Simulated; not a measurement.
# Simulated STM of Ta(100)-c(2x2)-In, hollow site

Aim: Tersoff-Hamann images and vacuum spectra of Ta(100)-c(2x2)-In, hollow site.

Method: plane-wave DFT, PBE, built-in PAW, in the first sound run; inputs show where later runs differ.

This is a report of a sequence of runs, with most program output left out.

## 1. Starting point

The cell holds 11 atoms: 10 Ta and 1 In. Cell: a = 4.681 Å, b = 4.681 Å, c = 25.775 Å, α = 90.0°, β = 90.0°, γ = 90.0°. Vacuum lies along c.

## 2. Relaxing the slab

The structure is relaxed first, because levels and dipoles at a surface follow the positions of the outer atoms.

Contents of input.yaml:

```yaml
crystal:
  lattice:
    - [4.6810468915, 0.0, 0.0]
    - [0.0, 4.6810468915, 0.0]
    - [0.0, 0.0, 25.7753946274]
  atoms:
    - { symbol: Ta, position: [0.0, 0.0, 0.3297718667] }
    - { symbol: Ta, position: [0.5, 0.5, 0.3297718667] }
    - { symbol: Ta, position: [0.0, 0.5, 0.3939803889] }
    - { symbol: Ta, position: [0.5, 0.0, 0.3939803889] }
    - { symbol: Ta, position: [0.0, 0.0, 0.4581889112] }
    - { symbol: Ta, position: [0.5, 0.5, 0.4581889112] }
    - { symbol: Ta, position: [0.0, 0.5, 0.5223974335] }
    - { symbol: Ta, position: [0.5, 0.0, 0.5223974335] }
    - { symbol: Ta, position: [0.0, 0.0, 0.5866059557] }
    - { symbol: Ta, position: [0.5, 0.5, 0.5866059557] }
    - { symbol: In, position: [0.5, 0.0, 0.6702281333] }
kpoints:
  mp_grid: { grid: [6, 6, 1] }
hamiltonian:
  xc: pbe
scf:
  occupations: { method: fermi_dirac, width: 0.1 }
  convergence: { dr2_threshold: 1.0e-08 }
efield:
  axis: 3
  dipole_correction: true
  ramp_position: 0.97
  ramp_width: 0.06
relax:
  f_tol: 0.015
  max_steps: 90
  constraints: [{ sites: [0, 1, 2, 3] }]
output:
  write_potential: true
  write_density: true
  volumetric_format: npy
```

Run with:

```console
> dft run input.yaml --threads 4 --pin off --max-ram 6144MiB --backend cpu --events-out ev --progress --plain --runs-dir out
```

Wall time 1.9 min (4 threads of Arm Neoverse N1, shared host); peak memory 1.4 GiB; 7.5 min of CPU time.

Relaxation path:

```csv
step,energy less that of the first step (eV),largest force component (eV/Å)
1,0.0000,1.1045
2,-0.1620,0.8351
3,-0.2832,0.2205
4,-0.2931,0.0854
5,-0.2943,0.0131
```

Forces are held to the 8 operations that the run works with; a distortion that breaks them can't arise in this run.

The atoms that moved most (Å):

```csv
atom,dx,dy,dz,length
In11,0.000,0.000,-0.426,0.426
Ta9,0.000,0.000,-0.092,0.092
Ta10,0.000,0.000,-0.092,0.092
Ta8,0.000,0.000,0.048,0.048
Ta7,0.000,0.000,0.009,0.009
```

Numbers from this step:

| Quantity | Value |
| --- | --- |
| energy at zero smearing | -104913.6504 eV |
| work function, upper face | 4.331 eV |
| work function, lower face | 3.984 eV |
| dipole along the normal | -0.04200 e·Å |
| step between the vacuum levels | 0.3468 eV |

The relaxation took 5 steps and lowered the energy by 0.29 eV; the largest force on the free atoms ends at 0.013 eV/Å.

The work function of the upper face is 4.33 eV.

## 3. Images and spectra

This step: plane-wave DFT, PBE, built-in PAW; Tersoff-Hamann images.

In the Tersoff-Hamann model the current follows the density of the states between the Fermi level and the bias, at the tip's place. That density is a faint tail, so the mesh is dense, empty bands are added and converged tightly, and narrow windows give the spectrum.

Contents of input.yaml:

```yaml
crystal:
  lattice:
    - [4.6810468915, 0.0, 0.0]
    - [0.0, 4.6810468915, 0.0]
    - [0.0, 0.0, 25.7753946274]
  atoms:
    - { symbol: Ta, position: [0.0, 0.0, 0.3297718667] }
    - { symbol: Ta, position: [0.5, 0.5, 0.3297718667] }
    - { symbol: Ta, position: [0.0, 0.5, 0.3939803889] }
    - { symbol: Ta, position: [0.5, 0.0, 0.3939803889] }
    - { symbol: Ta, position: [0.0, 0.0, 0.458171875] }
    - { symbol: Ta, position: [0.5, 0.5, 0.458171875] }
    - { symbol: Ta, position: [0.0, 0.5, 0.522747161] }
    - { symbol: Ta, position: [0.5, 0.0, 0.524245959] }
    - { symbol: Ta, position: [0.0, 0.0, 0.5830199529] }
    - { symbol: Ta, position: [0.5, 0.5, 0.5830199529] }
    - { symbol: In, position: [0.5, 0.0, 0.6537026737] }
kpoints:
  mp_grid: { grid: [14, 14, 1] }
hamiltonian:
  xc: pbe
scf:
  occupations: { method: fermi_dirac, width: 0.05 }
  convergence: { dr2_threshold: 1.0e-09 }
  n_extra_bands: 23
efield:
  axis: 3
  dipole_correction: true
  ramp_position: 0.97
  ramp_width: 0.06
output:
  band_densities:
    - { e_range: [-0.2, 0] }
    - { e_range: [-0.7, 0] }
    - { e_range: [-1.5, 0] }
    - { e_range: [0, 0.2] }
    - { e_range: [0, 0.7] }
    - { e_range: [0, 1.5] }
    - { e_range: [-2.0, -1.8] }
    - { e_range: [-1.8, -1.6] }
    - { e_range: [-1.6, -1.4] }
    - { e_range: [-1.4, -1.2] }
    - { e_range: [-1.2, -1.0] }
    - { e_range: [-1.0, -0.8] }
    - { e_range: [-0.8, -0.6] }
    - { e_range: [-0.6, -0.4] }
    - { e_range: [-0.4, -0.2] }
    - { e_range: [0.2, 0.4] }
    - { e_range: [0.4, 0.6] }
    - { e_range: [0.6, 0.8] }
    - { e_range: [0.8, 1.0] }
    - { e_range: [1.0, 1.2] }
    - { e_range: [1.2, 1.4] }
    - { e_range: [1.4, 1.6] }
    - { e_range: [1.6, 1.8] }
    - { e_range: [1.8, 2.0] }
  band_residual_tolerance: 0.0001
  dos: { projected: true, e_range: [-5, 4] }
  write_potential: true
  write_density: true
  volumetric_format: npy
```

It took 2.6 min on 4 threads; peak memory 2.6 GiB; 10 min of CPU time.

Numbers from this step:

```yaml
energy_at_zero_smearing: -104913.6510 eV
work_function_upper_face: 4.350 eV
work_function_lower_face: 4.024 eV
dipole_along_the_normal: -0.03948 e·Å
decay_constant_at_minus_0p2_v: 1.209 Å⁻¹
decay_constant_at_minus_0p7_v: 1.221 Å⁻¹
decay_constant_at_minus_1p5_v: 1.235 Å⁻¹
decay_constant_at_plus_0p2_v: 1.193 Å⁻¹
decay_constant_at_plus_0p7_v: 1.186 Å⁻¹
decay_constant_at_plus_1p5_v: 1.117 Å⁻¹
step_between_the_vacuum_levels: 0.3260 eV
```

Tip height over the top atom over a1 and a2. Constant current at the density 3.482e-06 e/Å^3, sample bias +0.7 V.

Ten even steps from '0' (4.04 Å) to '9' (4.74 Å):
```
5567889999988765
5567789999987765
4456788898887654
3345677888776543
2234567777765432
1123456666654321
0012345565543210
0012345555543210
0012345565543210
1123456666654321
2234567777765432
3345677888776543
4456788898887654
5567789999987765
5567889999988765
5667899999998766
```
Columns: a1 from 0 to 0.938; rows upwards: a2 from 0 to 0.938.

Tip height over the top atom over a1 and a2. Constant current at the density 2.143e-06 e/Å^3, sample bias -0.2 V.

Ten even steps from '0' (4.21 Å) to '9' (4.70 Å):
```
4556789999987655
4456788999887654
3445678888876544
2334567777765433
1223456666654322
0112345565543211
0012344555443210
0001234454432100
0012344555443210
0112345565543211
1223456666654322
2334567777765433
3445678888876544
4456788999887654
4556789999987655
5566789999987665
```
Columns: a1 from 0 to 0.938; rows upwards: a2 from 0 to 0.938.

Tip height over the top atom over a1 and a2. Constant current at the density 1.737e-04 e/Å^3, sample bias -0.7 V.

Ten even steps from '_' (2.36 Å) to '@' (3.33 Å):
```
++++**##%%%%@@@@@@@@@@%%%%##**++
==++++**##%%@@@@@@@@@@%%##**++++
====++**####%%%%@@%%%%####**++==
----==++**####%%%%%%####**++==--
::::--==++****######****++==--::
....::--==++++******++++==--::..
____..::--==++++++++++==--::..__
____..::--====++++++====--::..__
____..::--==++++++++++==--::..__
....::--==++++******++++==--::..
::::--==++****######****++==--::
----==++**####%%%%%%####**++==--
====++**####%%%%@@%%%%####**++==
==++++**##%%@@@@@@@@@@%%##**++++
++++**##%%%%@@@@@@@@@@%%%%##**++
++++**##%%@@@@@@@@@@@@@@%%##**++
```
Columns: a1 from 0 to 0.938; rows upwards: a2 from 0 to 0.938.

Tip height over the top atom over a1 and a2. Constant current at the density 2.472e-04 e/Å^3, sample bias -1.5 V.

Ten even steps from '_' (2.36 Å) to '@' (3.33 Å):
```
++++**##%%%%@@@@@@@@@@%%%%##**++
==++++**##%%@@@@@@@@@@%%##**++++
====++**####%%%%%%%%%%####**++==
----==++**####%%%%%%####**++==--
::::--==++****######****++==--::
....::--==++++******++++==--::..
____..::--==++++++++++==--::..__
____..::--====++++++====--::..__
____..::--==++++++++++==--::..__
....::--==++++******++++==--::..
::::--==++****######****++==--::
----==++**####%%%%%%####**++==--
====++**####%%%%%%%%%%####**++==
==++++**##%%@@@@@@@@@@%%##**++++
++++**##%%%%@@@@@@@@@@%%%%##**++
++++**##%%%%@@@@@@@@@@%%%%##**++
```
Columns: a1 from 0 to 0.938; rows upwards: a2 from 0 to 0.938.

Density over a1 and a2. Constant height 4.5 Å over the top atom, sample bias +0.7 V.

Values in units of 1e-6 e/Å³, 16 rows by 16 columns:
```
3.1 3.2 3.5 4.0 4.6 5.3 5.8 6.1 6.3 6.1 5.8 5.3 4.6 4.0 3.5 3.2
2.9 3.0 3.3 3.8 4.4 4.9 5.5 5.8 5.9 5.8 5.5 4.9 4.4 3.8 3.3 3.0
2.6 2.7 3.0 3.4 3.9 4.5 4.9 5.3 5.4 5.3 4.9 4.5 3.9 3.4 3.0 2.7
2.2 2.3 2.6 3.0 3.5 3.9 4.4 4.6 4.7 4.6 4.4 3.9 3.5 3.0 2.6 2.3
1.9 2.0 2.2 2.6 3.0 3.4 3.8 4.0 4.1 4.0 3.8 3.4 3.0 2.6 2.2 2.0
1.6 1.7 1.9 2.2 2.6 3.0 3.3 3.5 3.6 3.5 3.3 3.0 2.6 2.2 1.9 1.7
1.4 1.5 1.7 2.0 2.3 2.7 3.0 3.2 3.2 3.2 3.0 2.7 2.3 2.0 1.7 1.5
1.4 1.4 1.6 1.9 2.2 2.6 2.9 3.1 3.1 3.1 2.9 2.6 2.2 1.9 1.6 1.4
1.4 1.5 1.7 2.0 2.3 2.7 3.0 3.2 3.2 3.2 3.0 2.7 2.3 2.0 1.7 1.5
1.6 1.7 1.9 2.2 2.6 3.0 3.3 3.5 3.6 3.5 3.3 3.0 2.6 2.2 1.9 1.7
1.9 2.0 2.2 2.6 3.0 3.4 3.8 4.0 4.1 4.0 3.8 3.4 3.0 2.6 2.2 2.0
2.2 2.3 2.6 3.0 3.5 3.9 4.4 4.6 4.7 4.6 4.4 3.9 3.5 3.0 2.6 2.3
2.6 2.7 3.0 3.4 3.9 4.5 4.9 5.3 5.4 5.3 4.9 4.5 3.9 3.4 3.0 2.7
2.9 3.0 3.3 3.8 4.4 4.9 5.5 5.8 5.9 5.8 5.5 4.9 4.4 3.8 3.3 3.0
3.1 3.2 3.5 4.0 4.6 5.3 5.8 6.1 6.3 6.1 5.8 5.3 4.6 4.0 3.5 3.2
3.1 3.2 3.6 4.1 4.7 5.4 5.9 6.3 6.4 6.3 5.9 5.4 4.7 4.1 3.6 3.2
```
Columns: a1 from 0 to 0.938; rows upwards: a2 from 0 to 0.938.

Local density of states 4 A over the top atom against energy, zero at the Fermi level; values in e/(Å³ eV):

```csv
energy (eV),mean over the cell,over In (atom 11),over Ta (atom 9)
-1.90,4.1e-6,8.7e-6,3.3e-6
-1.70,1.5e-5,2.9e-5,1.3e-5
-1.50,8.6e-6,1.6e-5,7.4e-6
-1.30,5.9e-6,1.2e-5,4.9e-6
-1.10,6.9e-6,1.3e-5,5.8e-6
-0.90,7.1e-6,1.6e-5,5.6e-6
-0.70,1.4e-5,3.0e-5,1.2e-5
-0.50,1.6e-5,3.3e-5,1.3e-5
-0.30,1.8e-5,3.4e-5,1.5e-5
-0.10,3.6e-5,6.6e-5,3.2e-5
0.10,1.7e-5,3.5e-5,1.3e-5
0.30,1.4e-5,2.9e-5,1.1e-5
0.50,1.8e-5,3.3e-5,1.6e-5
0.70,2.4e-5,4.6e-5,2.3e-5
0.90,2.1e-5,4.6e-5,1.6e-5
1.10,2.4e-5,6.1e-5,1.7e-5
1.30,3.1e-5,6.8e-5,2.5e-5
1.50,4.9e-5,1.0e-4,3.9e-5
1.70,1.6e-4,3.0e-4,1.4e-4
1.90,1.6e-4,3.5e-4,1.3e-4
```

States from -0.2 to 0 eV. Planar mean of the window's density against height over the top atom:

```csv
height over the top atom (Å),planar mean of the window's density (e/Å³)
1.50,0.00219
1.75,0.00132
2.00,7.7e-4
2.25,4.4e-4
2.50,2.5e-4
2.75,1.4e-4
3.00,7.9e-5
3.25,4.4e-5
3.50,2.4e-5
3.75,1.3e-5
4.00,7.2e-6
4.25,3.9e-6
4.50,2.1e-6
4.75,1.2e-6
5.00,6.3e-7
5.25,3.4e-7
5.50,1.8e-7
5.75,1.0e-7
6.00,5.4e-8
6.25,3.0e-8
6.50,1.6e-8
6.75,8.9e-9
7.00,5.0e-9
```

Projected DOS per atom over height of the atomic layer and energy from the Fermi level. Layers: Ta2 Ta2 Ta2 Ta2 Ta2 In from below.

Values in states/eV, 22 rows by 6 columns, each cell a mean:
```
0.70 1.26 1.08 1.06 0.64 0.15
0.64 1.20 1.32 1.38 0.87 0.14
0.52 0.96 1.10 0.88 0.44 0.16
0.71 0.55 0.55 0.53 0.81 0.73
1.82 0.75 0.90 0.46 1.08 0.86
1.30 0.49 0.72 0.38 1.00 0.60
1.07 0.35 0.54 0.18 1.02 0.47
1.57 0.63 0.34 0.52 1.43 0.51
3.17 0.94 0.68 0.71 1.09 0.98
1.08 0.81 0.80 0.93 1.27 1.37
1.36 0.97 1.07 1.24 1.56 1.46
1.63 0.96 1.39 1.16 1.28 0.70
1.82 1.54 2.11 1.59 1.81 0.34
1.41 1.50 1.19 1.53 1.36 0.46
0.91 0.86 0.33 0.56 0.54 0.23
0.66 0.97 0.66 0.93 0.80 0.41
0.86 1.04 0.84 1.03 0.99 0.33
1.03 1.06 0.96 0.82 0.68 0.31
0.67 0.77 0.94 0.85 0.56 0.29
0.35 0.66 0.70 0.62 0.33 0.10
0.26 0.41 0.43 0.40 0.22 0.16
0.32 0.30 0.33 0.37 0.19 0.48
```
Columns: height of the atomic layer (Å) from 8.5 to 16.8 (not evenly spaced); rows upwards: energy from the Fermi level (eV) from -4.97 to 3.92.

Band density in the ca plane at fractional y = 0.000, with atoms of Ta and In within 0.2 Å of it.

Ten steps, logarithmic in the rise over the least value, from '0' (0.000 Å⁻³) to '9' (0.078 Å⁻³), each cell a mean:
```
78787533577777666799897655433210000000000000
78886544577777666799898776543210000000000000
66776655666666666677788777654321000000000000
45667766766566777766677766665421000000000000
44556877765556788766555466565431000000000000
34445777645556777765543477555431000000000000
44456877755556777765554477565431000000000000
45567877765566788766666555665421000000000000
56666656666566666666777777665321000000000000
67876544567666666788888776654311000000000000
78887544577777666799898765543210000000000000
77787533577667666688886555432210000000000000
```
Columns run along c (16.0 Å, from fractional 0.31 to 0.93 of the cell), rows up along a (4.7 Å). Atoms in or near the plane, at fractional coordinates: Ta at (0.33, 0.00), Ta at (0.39, 0.50), Ta at (0.46, 0.00), Ta at (0.52, 0.50), Ta at (0.58, 0.00), In at (0.65, 0.50).

Band density in the ca plane at fractional y = 0.000, with atoms of Ta and In within 0.2 Å of it.

Ten steps, logarithmic in the rise over the least value, from '0' (0.00 Å⁻³) to '9' (0.18 Å⁻³), each cell a mean:
```
88898765688887666799898665432210000000000000
88887666788887666799998766543210000000000000
67777667777777777778888776654321000000000000
55667788777677788877777666665421000000000000
45567988866667889876665466565431000000000000
44445877655666778865553577566431000000000000
44556888766667888876554477566431000000000000
45567888876667888876666555665421000000000000
56677777777777777777777777665321000000000000
78887666778887767788888776654211000000000000
89888766688987666799998765543210000000000000
88799765578776666788887655432110000000000000
```
Columns run along c (16.0 Å, from fractional 0.31 to 0.93 of the cell), rows up along a (4.7 Å). Atoms in or near the plane, at fractional coordinates: Ta at (0.33, 0.00), Ta at (0.39, 0.50), Ta at (0.46, 0.00), Ta at (0.52, 0.50), Ta at (0.58, 0.00), In at (0.65, 0.50).

Band density in the ca plane at fractional y = 0.000, with atoms of Ta and In within 0.2 Å of it.

Values in Å⁻³, 7 rows by 16 columns, each cell a mean:
```
0.22 0.19 0.08 0.19 0.23 0.09 0.19 0.27 0.11 0.03 0.01 0.00 0.00 0.00 0.00 0.00
0.11 0.13 0.11 0.16 0.16 0.13 0.15 0.15 0.08 0.05 0.02 0.00 0.00 0.00 0.00 0.00
0.05 0.13 0.23 0.12 0.09 0.23 0.20 0.07 0.03 0.05 0.03 0.00 0.00 0.00 0.00 0.00
0.04 0.10 0.19 0.08 0.07 0.17 0.17 0.05 0.04 0.06 0.04 0.00 0.00 0.00 0.00 0.00
0.06 0.13 0.21 0.13 0.11 0.21 0.19 0.08 0.04 0.05 0.03 0.00 0.00 0.00 0.00 0.00
0.15 0.15 0.10 0.18 0.19 0.11 0.17 0.20 0.10 0.04 0.01 0.00 0.00 0.00 0.00 0.00
0.21 0.19 0.07 0.16 0.19 0.08 0.18 0.23 0.10 0.02 0.01 0.00 0.00 0.00 0.00 0.00
```
Columns run along c (16.0 Å, from fractional 0.31 to 0.93 of the cell), rows up along a (4.7 Å). Atoms in or near the plane, at fractional coordinates: Ta at (0.33, 0.00), Ta at (0.39, 0.50), Ta at (0.46, 0.00), Ta at (0.52, 0.50), Ta at (0.58, 0.00), In at (0.65, 0.50).

By hand: a state at energy E under a flat barrier decays with κ = 0.512 √(barrier in eV) Å⁻¹. For the window at +0.2 V the mean barrier is 4.35 − (+0.10) = 4.25 eV, so κ = 1.06 Å⁻¹ for states at the zone centre; the fit gives 1.19 Å⁻¹. It is larger, as for states with momentum along the surface, which decay faster.

Over the biases and setpoints the corrugation runs from 0.49 to 1.5 Å.

## 4. Another functional: hamiltonian.xc = "r2scan"

This step: plane-wave DFT, r2SCAN, built-in PAW; Tersoff-Hamann images, but for the change named below.

The geometry is kept and the functional is r2SCAN; other changes against the main runs: but for the change named below files and cutoff 420 → 500.

input.yaml, the sections that differ from step 3:

```yaml
hamiltonian:
  xc: r2scan
output:
  band_densities: [{ e_range: [-0.7, 0] }, { e_range: [0, 0.7] }]
  write_potential: true
  write_density: true
  volumetric_format: npy
# crystal, kpoints, scf, efield: as in step 3
```

The job ended after 5.1 min (4 threads; peak memory 3.9 GiB).

This step gave:

- energy at zero smearing: -105047.8073 eV
- work function, upper face: 4.527 eV
- work function, lower face: 4.064 eV
- dipole along the normal: -0.05602 e·Å
- decay constant at -0.7 V: 1.272 Å⁻¹
- decay constant at +0.7 V: 1.254 Å⁻¹
- step between the vacuum levels: 0.4626 eV

Tip height over the top atom over a1 and a2. Constant current at the density 1.478e-04 e/Å^3, sample bias -0.7 V.

Values in Å, 12 rows by 16 columns, each cell a mean:
```
2.87 2.90 2.97 3.06 3.14 3.20 3.25 3.28 3.29 3.28 3.25 3.20 3.13 3.05 2.96 2.90
2.82 2.85 2.93 3.01 3.09 3.16 3.21 3.24 3.25 3.24 3.21 3.15 3.08 3.00 2.92 2.85
2.72 2.75 2.82 2.91 3.00 3.07 3.12 3.15 3.16 3.15 3.11 3.06 2.99 2.90 2.82 2.75
2.61 2.64 2.72 2.81 2.89 2.97 3.02 3.05 3.06 3.05 3.02 2.96 2.89 2.80 2.71 2.64
2.48 2.51 2.59 2.68 2.77 2.85 2.90 2.93 2.95 2.93 2.90 2.84 2.76 2.67 2.58 2.51
2.42 2.46 2.53 2.63 2.72 2.79 2.85 2.88 2.89 2.88 2.84 2.78 2.71 2.62 2.52 2.45
2.46 2.49 2.57 2.66 2.75 2.83 2.88 2.92 2.93 2.91 2.88 2.82 2.74 2.65 2.56 2.49
2.55 2.59 2.66 2.75 2.84 2.92 2.97 3.00 3.01 3.00 2.97 2.91 2.83 2.75 2.65 2.58
2.69 2.73 2.80 2.89 2.97 3.04 3.09 3.13 3.14 3.12 3.09 3.04 2.96 2.88 2.79 2.72
2.79 2.82 2.89 2.98 3.06 3.13 3.18 3.21 3.22 3.21 3.17 3.12 3.05 2.97 2.88 2.81
2.86 2.89 2.96 3.05 3.13 3.20 3.25 3.28 3.29 3.27 3.24 3.19 3.12 3.04 2.96 2.89
2.89 2.92 2.99 3.07 3.15 3.22 3.27 3.30 3.31 3.29 3.26 3.21 3.14 3.06 2.98 2.91
```
Columns: a1 from 0 to 0.944; rows upwards: a2 from 0 to 0.944.

Tip height over the top atom over a1 and a2. Constant current at the density 9.902e-05 e/Å^3, sample bias +0.7 V.

Ten even steps from '0' (2.17 Å) to '9' (3.34 Å):
```
566788999999988766
556778999999987765
556678899999887665
445667888888876654
334566778887766543
223456677777665432
112345666666654321
001234556665543210
001234555655543210
001234556665543210
112345666666654321
223456677777665432
334566778887766543
445667888888876654
556678899999887665
556778999999987765
566788999999988766
666788999999988766
```
Columns: a1 from 0 to 0.944; rows upwards: a2 from 0 to 0.944.

The work function comes to 4.53 eV, +0.18 eV from the first level.

[end of part 1 of 2]

[Logs are printed without paths, hosts, clocks, repeated set-up lines and the standing remarks that a program may print on its own settings, such as how far it seeks lower states.]

[Hosts, paths, dates, database ids (printed as entryN), source tags and the programs' standing remarks are cut or masked in the printed files.]
